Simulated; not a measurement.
## Stack of 1T-ZrO2 under honeycomb GeC, upper layer turned by 180° in a perpendicular field

Aim: how the stack of 1T-ZrO2 under honeycomb GeC, upper layer turned by 180° screens a field along its normal, and what the field does to its bands. A positive field points along +c.

Method: plane-wave DFT, LDA, built-in PAW, in the first sound run; inputs show where later runs differ.

Report form: the programs' logs are mostly left out.

## (1) The structure

The cell holds 5 atoms: 2 O, 1 Zr, 1 C and 1 Ge. Cell: a = 3.255 Å, b = 3.255 Å, c = 42.191 Å, α = 90.0°, β = 90.0°, γ = 120.0°. Regions: layer 1: 1T-ZrO2, 3 atoms (2 O and 1 Zr); layer 2: honeycomb GeC, 2 atoms (1 C and 1 Ge). Vacuum lies along c.

## (2) Relaxing the slab

The starting cell is a guess, so the in-plane lattice and the atoms are relaxed first, with the slab cut off from its images along the normal.

input.yaml

```yaml
crystal:
  lattice:
    - [3.255, 0.0, 0.0]
    - [-1.6275, 2.8189126893, 0.0]
    - [0.0, 0.0, 42.1913535859]
  atoms:
    - { symbol: O, position: [0.6666666667, 0.3333333333, 0.4337381583] }
    - { symbol: Zr, position: [0.0, 0.0, 0.4629663458] }
    - { symbol: O, position: [0.3333333333, 0.6666666667, 0.4921945332] }
    - { symbol: C, position: [0.6666666667, 0.3333333333, 0.5662618417] }
    - { symbol: Ge, position: [0.0, 0.0, 0.5662618417] }
  periodic: [true, true, false]
kpoints:
  mp_grid: { grid: [12, 12, 1] }
hamiltonian:
  xc: lda
scf:
  occupations: { method: fermi_dirac, width: 0.05 }
  convergence: { dr2_threshold: 1.0e-09 }
relax:
  f_tol: 0.004
  max_steps: 90
  cell: {}
output:
  write_potential: true
  write_density: true
  volumetric_format: npy
```

On the command line:

```bash
dft run input.yaml --threads 4 --pin off --max-ram 6144MiB --backend cpu --events-out ev --progress --plain --runs-dir out
```

It took 65 s on 4 threads of Arm Neoverse V1, shared host; peak memory 0.72 GiB.

Relaxation path:

```csv
step,energy less that of the first step (eV),largest force component (eV/Å),volume (Å³)
1,0.0000,4.2207,387.13
2,-1.1820,1.7465,383.32
3,-1.3511,0.7944,374.54
4,-1.3761,0.1001,377.30
5,-1.3754,0.0702,377.43
6,-1.3787,0.0113,376.94
7,-1.3787,0.0005,376.97
8*,-1.3730,0.0010,376.97
9,-1.3732,0.0025,376.67
10,-1.3731,0.0000,376.76
11*,-1.3730,0.0001,376.76
```

Relaxation steps marked * repeat the geometry before them on a plane-wave basis chosen anew for their cell, so energy and pressure can jump there. Relaxation step 5 was tried and not accepted.

Forces are held to the 6 operations that the run works with; a distortion that breaks them can't arise in this run.

```csv
cell as run,before,after,change
a (Å),3.255,3.211,-1.3 %
b (Å),3.255,3.211,-1.3 %
```

The atoms that moved most (Å, along periodic axes as changes of fractional coordinates times the final cell, across vacuum about the mean position):

```csv
atom,dx,dy,dz,length
O1,0.000,0.000,0.381,0.381
O3,0.000,0.000,-0.173,0.173
Ge5,0.000,0.000,-0.160,0.160
C4,0.000,0.000,-0.152,0.152
Zr2,0.000,0.000,0.104,0.104
```

Final coordinates:

```cif
data_structure
_symmetry_space_group_name_H-M 'P 1'
_symmetry_Int_Tables_number 1
_cell_length_a 3.2111
_cell_length_b 3.2111
_cell_length_c 42.1914
_cell_angle_alpha 90.000
_cell_angle_beta 90.000
_cell_angle_gamma 120.000
_cell_volume 376.76
loop_
_atom_site_label
_atom_site_type_symbol
_atom_site_fract_x
_atom_site_fract_y
_atom_site_fract_z
_atom_site_occupancy
O1 O 0.66667 0.33333 0.44277 1
Zr2 Zr 0.00000 0.00000 0.46543 1
O3 O 0.33333 0.66667 0.48810 1
C4 C 0.66667 0.33333 0.56266 1
Ge5 Ge 0.00000 0.00000 0.56246 1
```

The lattice constant a goes from 3.255 to 3.211 Å.

## (3) Single point, field 0

A sawtooth potential applies the field, turning back in the middle of the vacuum. With the dipole correction the typed value is the field outside the slab. The induced dipole is small, so the SCF threshold is tight.

The cell differs from the one that the last finished run ended in (c 42.191 → 23.058 Å).

input.yaml

```yaml
crystal:
  lattice:
    - [3.2111184395, 0.0, 0.0]
    - [-1.6055592197, 2.7809101431, 0.0]
    - [0.0, 0.0, 23.0580813798]
  atoms:
    - { symbol: O, position: [0.6666666667, 0.3333333333, 0.3903186849] }
    - { symbol: Zr, position: [0.0, 0.0, 0.4317830099] }
    - { symbol: O, position: [0.3333333333, 0.6666666667, 0.4732537767] }
    - { symbol: C, position: [0.6666666667, 0.3333333333, 0.6096813151] }
    - { symbol: Ge, position: [0.0, 0.0, 0.6093236432] }
kpoints:
  mp_grid: { grid: [18, 18, 1] }
  band_path:
    path: [[0, 0, 0], [0.5, 0, 0], [0.33333333, 0.33333333, 0], [0, 0, 0]]
    npoints: 16
hamiltonian:
  xc: lda
scf:
  occupations: { method: fermi_dirac, width: 0.02585 }
  convergence: { dr2_threshold: 1.0e-10 }
efield:
  axis: 3
  dipole_correction: true
  ramp_position: 0.97
  ramp_width: 0.06
  amplitude: 0
output:
  dos: { projected: true, e_range: [-6, 5] }
  bader: true
  write_potential: true
  write_density: true
  volumetric_format: npy
  elf: true
```

Wall time 21 s (4 threads); peak memory 0.61 GiB.

This step gave:

```
gap on the k-mesh                  : 1.288 eV
dipole along the normal            : 0.002263 e·Å
gap along the path                 : 1.288 eV
smallest direct gap along the path : 1.288 eV
step between the vacuum levels     : -0.04590 eV
ionisation energy, upper face      : 5.150 eV
electron affinity, upper face      : 3.862 eV
ionisation energy, lower face      : 5.196 eV
gap, the smaller of path and mesh  : 1.288 eV
```

Running mean over a fixed 2.7 Å (it still follows the layers) of the planar mean; the ramp of the sawtooth is left out. Table of electron's electrostatic potential energy less the Fermi level by z:

```csv
z (Å),electron's electrostatic potential energy less the Fermi level (eV)
3.5,4.55
4.0,4.55
4.5,4.55
5.0,4.55
5.5,4.55
6.0,4.55
6.5,4.51
7.0,4.26
7.5,2.89
8.0,0.00587
8.5,-3.98
9.0,-8.21
9.5,-11.4
10.0,-12.7
10.5,-11.0
11.0,-7.55
11.5,-3.45
12.0,-0.513
12.5,-0.702
13.0,-3.61
13.5,-5.65
14.0,-6.14
14.5,-5.84
15.0,-4.13
15.5,-0.325
16.0,2.98
16.5,4.14
17.0,4.43
17.5,4.49
18.0,4.50
18.5,4.51
19.0,4.51
19.5,4.51
20.0,4.51
```

The density of states has structure finer than the step of the table below, so its rows give means over 0.25 eV, whole bins alone (the curve runs from -6 to 2.63 eV). Peaks (eV: height): -4.900: 9.55, -4.810: 7.06, -3.820: 7.53, 1.110: 7.16, 1.750: 5.92, 1.940: 6.93, 2.490: 15.8.

Density of states against energy, zero at the Fermi level of the run, which the smearing sets inside the gap; means over each step:

```csv
energy (eV),density of states (states/eV a cell)
-5.75,2.10
-5.50,1.69
-5.25,3.50
-5.00,5.62
-4.75,4.31
-4.50,3.59
-4.25,2.04
-4.00,5.50
-3.75,4.23
-3.50,1.45
-3.25,1.19
-3.00,1.10
-2.75,1.03
-2.50,0.961
-2.25,0.945
-2.00,0.960
-1.75,0.859
-1.50,1.11
-1.25,0.721
-1.00,0.480
-0.75,0.278
-0.50,2.7e-4
-0.25,0
0.00,0
0.25,0
0.50,0
0.75,0.555
1.00,4.15
1.25,3.13
1.50,1.09
1.75,3.33
2.00,4.04
2.25,2.83
2.50,6.53
```

Projected DOS per atom over height of the atomic layer and energy from the Fermi level. Layers: O Zr O GeC from below.

Values in states/eV, 22 rows by 4 columns, each cell a mean:
```
0.33 3.48 0.33 0.31
0.33 2.36 0.34 0.32
0.13 1.26 0.14 0.36
0.29 2.52 0.28 0.03
0.12 1.62 0.12 0.09
0.00 0.02 0.00 0.00
0.00 0.00 0.00 0.00
0.00 0.00 0.00 0.00
0.00 0.00 0.00 0.10
0.00 0.00 0.00 0.27
0.00 0.01 0.01 0.46
0.00 0.00 0.01 0.46
0.00 0.00 0.01 0.46
0.01 0.00 0.03 0.48
0.03 0.01 0.06 0.49
0.12 0.01 0.17 0.55
1.71 0.07 1.66 0.73
1.03 0.10 1.02 0.37
1.92 0.43 1.60 0.40
1.98 0.68 1.95 0.32
0.70 0.27 0.78 0.27
0.67 0.23 0.70 0.26
```
Columns: height of the atomic layer (Å) from 9 to 14.1 (not evenly spaced); rows upwards: energy from the Fermi level (eV) from -5.96 to 2.59.

The electronic bands at the labelled points (eV, zero at the Fermi level of the run, which the smearing sets inside the gap):

```csv
point,band 18,band 19,band 20,band 21,band 22,band 23,band 24,band 25
Γ,-3.88,-3.88,-1.71,-1.71,0.98,0.98,2.07,2.67
halfway,-4.43,-3.89,-3.20,-2.92,1.10,2.07,2.38,3.28
M,-4.44,-4.11,-3.80,-1.41,0.93,1.66,2.07,2.81
halfway,-5.00,-4.80,-4.10,-1.12,0.92,1.71,2.11,2.62
K,-4.84,-4.81,-4.16,-0.64,0.65,1.66,2.34,2.36
halfway,-4.91,-3.89,-3.70,-2.93,1.52,1.71,2.50,4.02
Γ,-3.88,-3.88,-1.71,-1.71,0.98,0.98,2.07,2.67
```

Valence density in the ca plane at fractional y = 0.333, with atoms of O and C within 0.2 Å of it. It is the smooth field of the valence electrons, not physical close to the nuclei.

Ten steps, logarithmic in the rise over the least value, from '0' (0.0 e/Å³) to '9' (6.7 e/Å³), each cell a mean:
```
00000124554332210012355542100000000000000000
00000247986321100012466653100000000000000000
00000258996421100012467653100000000000000000
00000147885321110012466653100000000000000000
00000124554333211012345542100000000000000000
00000012334444321011244432100000000000000000
00000001234555431011234432100000000000000000
00000012334444321011344432100000000000000000
```
Columns run along c (16.0 Å, from fractional 0.26 to 0.96 of the cell), rows up along a (3.2 Å). Atoms in or near the plane, at fractional coordinates: O at (0.39, 0.67), C at (0.61, 0.67).

ELF in the ca plane at fractional y = 0.333, with atoms of O and C within 0.2 Å of it. It is the smooth field of the valence electrons, not physical close to the nuclei.

Ten even steps from '0' (0.00) to '9' (0.82), each cell a mean:
```
00000000000000000258986211221003689998642000
00000000000000001479989731000014897689753100
00000000000000001489848841000015884169863100
00000000000000001379989621100014897689753100
00000000000000000247885211232003688987631000
00000000000000000012321222464101455555321000
00000000000000000000002433575101333333310000
00000000000000000013321222464101455555421000
```
Columns run along c (16.0 Å, from fractional 0.06 to 0.76 of the cell), rows up along a (3.2 Å). Atoms in or near the plane, at fractional coordinates: O at (0.39, 0.67), C at (0.61, 0.67).

Electrostatic potential energy in the ca plane at fractional y = 0.333, with atoms of O and C within 0.2 Å of it. With pseudopotentials it is smooth inside the atoms' cores, unlike the true potential.

Ten even steps from '0' (-35 eV) to '9' (5 eV), each cell a mean:
```
99999998667778999999876689999999999999999999
99999983016888999999830169999999999999999999
99999970004889999999700059999999999999999999
99999993116888999999830279999999999999999999
99999998777778999999976789999999999999999999
99999999875567899999876789999999999999999999
99999999864357899999865678999999999999999999
99999999875567899999876789999999999999999999
```
Columns run along c (16.0 Å, from fractional 0.26 to 0.96 of the cell; values clipped at the 3rd and 97th percentile), rows up along a (3.2 Å). Atoms in or near the plane, at fractional coordinates: O at (0.39, 0.67), C at (0.61, 0.67).

The gap is 1.29 eV, with the valence edge 5.15 eV and the conduction edge 3.86 eV under the upper vacuum level.

## (4) Single point, field 0.03 V/Å

Edit input.yaml of step 3 so:

```diff
@@ -26,6 +26,4 @@
   ramp_width: 0.06
-  amplitude: 0
+  amplitude: 0.03
 output:
-  dos: { projected: true, e_range: [-6, 5] }
-  bader: true
   write_potential: true
@@ -33,2 +31 @@
   volumetric_format: npy
-  elf: true
```

Elapsed: 11 s, on 4 threads; peak memory 0.59 GiB.

The dipole is 0.0108 e·Å, 0.00855 e·Å from its value without field, and the gap 1.262 eV.

## (5) Atoms held, field -0.03 V/Å

Edit input.yaml of step 4 so:

```diff
@@ -26,3 +26,3 @@
   ramp_width: 0.06
-  amplitude: 0.03
+  amplitude: -0.03
 output:
```

The job ended after 11 s (4 threads; peak memory 0.59 GiB; 44 s of CPU time).

The dipole is -0.00629 e·Å, -0.00855 e·Å from its value without field, and the gap 1.314 eV.

## (6) Single point, field 0.15 V/Å

Edit input.yaml of step 5 so:

```diff
@@ -26,3 +26,3 @@
   ramp_width: 0.06
-  amplitude: -0.03
+  amplitude: 0.15
 output:
```

Elapsed: 12 s, on 4 threads; peak memory 0.59 GiB; 45 s of CPU time.

The dipole is 0.0451 e·Å, 0.0429 e·Å from its value without field, and the gap 1.154 eV.

## (7) Single point, field 0.25 V/Å

Edit input.yaml of step 6 so:

```diff
@@ -26,3 +26,3 @@
   ramp_width: 0.06
-  amplitude: 0.15
+  amplitude: 0.25
 output:
```

Run time: 11 s. Hardware: 4 threads; peak memory 0.59 GiB; 44 s of CPU time.

The dipole is 0.0738 e·Å, 0.0716 e·Å from its value without field, and the gap 1.063 eV.

## (8) Atoms held, field -0.25 V/Å

Edit input.yaml of step 7 so:

```diff
@@ -26,4 +26,6 @@
   ramp_width: 0.06
-  amplitude: 0.25
+  amplitude: -0.25
 output:
+  dos: { projected: true, e_range: [-6, 5] }
+  bader: true
   write_potential: true
@@ -31 +33,2 @@
   volumetric_format: npy
+  elf: true
```

The job ended after 24 s (4 threads; peak memory 0.6 GiB).

The dipole is -0.0688 e·Å, -0.0711 e·Å from its value without field, and the gap 1.490 eV.

## (9) Response, atoms held

This step: plane-wave DFT, LDA, built-in PAW; response to a field along the normal, atoms held.

The dipoles give the slope, and the difference of two potentials shows where the field is screened.

Numbers from this step:

| Quantity | Value |
| --- | --- |
| equivalent conductor thickness p/(ε₀AE) | 5.777 Å |
| distance between the outer atoms | 5.058 Å |

The dipole of the cell by applied field:

```csv
applied field (V/Å),dipole of the cell (e·Å)
-0.250,-0.0688
-0.030,-0.00629
0.000,0.00226
0.030,0.0108
0.150,0.0451
0.250,0.0738
```

Local field over the applied field, running mean. From the potentials at -0.03 and 0.03 V/Å; running mean over 2.5 Å. Table of local field over applied field by z:

```csv
z (Å),local field over applied field
4.5,1.000
5.0,0.999
5.5,0.998
6.0,0.992
6.5,0.972
7.0,0.916
7.5,0.804
8.0,0.655
8.5,0.489
9.0,0.334
9.5,0.219
10.0,0.181
10.5,0.211
11.0,0.292
11.5,0.368
12.0,0.393
12.5,0.362
13.0,0.299
13.5,0.206
14.0,0.159
14.5,0.220
15.0,0.364
15.5,0.533
16.0,0.712
16.5,0.858
17.0,0.942
17.5,0.979
18.0,0.993
18.5,0.998
19.0,0.999
```

Electrons, planar mean, per unit field. The induced electron density by z:

z (Å), induced electron density (e/Å³ per V/Å) and a bar from the least value:
```
      4.5    0.00000 ################
      5.0    0.00000 ################
      5.5    0.00001 ################
      6.0    0.00003 ################
      6.5    0.00011 ################
      7.0    0.00040 #################
      7.5    0.00120 #####################
      8.0    0.00280 ############################
      8.5    0.00326 ##############################
      9.0    0.00135 ######################
      9.5    0.00053 ##################
     10.0    0.00006 ################
     10.5   -0.00083 ############
     11.0   -0.00102 ###########
     11.5   -0.00240 #####
     12.0   -0.00068 #############
     12.5    0.00176 #######################
     13.0    0.00298 #############################
     13.5    0.00079 ###################
     14.0   -0.00011 ###############
     14.5   -0.00032 ##############
     15.0   -0.00352 
     15.5   -0.00333 #
     16.0   -0.00185 #######
     16.5   -0.00078 ############
     17.0   -0.00028 ##############
     17.5   -0.00009 ###############
     18.0   -0.00003 ###############
     18.5   -0.00001 ################
     19.0    0.00000 ################
```

The smaller of the gaps on the path and on the k-mesh, counted as 0 under 0.03 eV. Table of gap by applied field:

```csv
applied field (V/Å),gap (eV)
-0.250,1.49
-0.030,1.31
0.000,1.29
0.030,1.26
0.150,1.15
0.250,1.06
```

By hand: between -0.03 and 0.03 V/Å the dipole changes by 0.01711 e·Å, a slope of 0.2851 e·Å²/V. A perfect conductor of thickness t has p = ε₀AEt, so t = 180.95 × 0.2851 / 8.930 = 5.78 Å (e/ε₀ = 180.95 V·Å, A in Å²).

The induced dipole is that of a conductor 5.78 Å thick.

## (10) With spin-orbit coupling, k-mesh 12×12×1

This step: plane-wave DFT, PBE, fully relativistic PAW with spin-orbit coupling.

Heavy atoms split their bands by spin-orbit coupling, so this run uses fully relativistic files and two-component states.

Edit input.yaml of step 8 so:

```diff
@@ -12,3 +12,3 @@
 kpoints:
-  mp_grid: { grid: [18, 18, 1] }
+  mp_grid: { grid: [12, 12, 1] }
   band_path:
@@ -17,6 +17,10 @@
 hamiltonian:
-  xc: lda
+  xc: pbe
+  pseudopotentials: { kind: paw_fr }
+magnetization:
+  noncollinear: true
+  spin_orbit: true
 scf:
   occupations: { method: fermi_dirac, width: 0.02585 }
-  convergence: { dr2_threshold: 1.0e-10 }
+  convergence: { dr2_threshold: 1.0e-09 }
 efield:
@@ -26,6 +30,4 @@
   ramp_width: 0.06
-  amplitude: -0.25
+  amplitude: 0
 output:
-  dos: { projected: true, e_range: [-6, 5] }
-  bader: true
   write_potential: true
@@ -33,2 +35 @@
   volumetric_format: npy
-  elf: true
```

Run time: 48 s. Hardware: 4 threads; peak memory 1.4 GiB.

This step gave:

```
gap on the k-mesh                  : 1.411 eV
dipole along the normal            : -3.39e-4 e·Å
gap along the path                 : 1.411 eV
smallest direct gap along the path : 1.411 eV
ionisation energy, upper face      : 4.860 eV
electron affinity, upper face      : 3.449 eV
gap, the smaller of path and mesh  : 1.411 eV
```

(Continued in part 2 of 2.)

[Logs are printed without paths, hosts, clocks, repeated set-up lines and the standing remarks that a program may print on its own settings, such as how far it seeks lower states.]

[Hosts, paths, dates, database ids (printed as entryN), source tags and the programs' standing remarks are cut or masked in the printed files.]

[Maps of the electrostatic potential energy from the program leave out the sawtooth potential of an applied field or a dipole correction, so their vacuum need not be flat; planar profiles and work functions include it.]
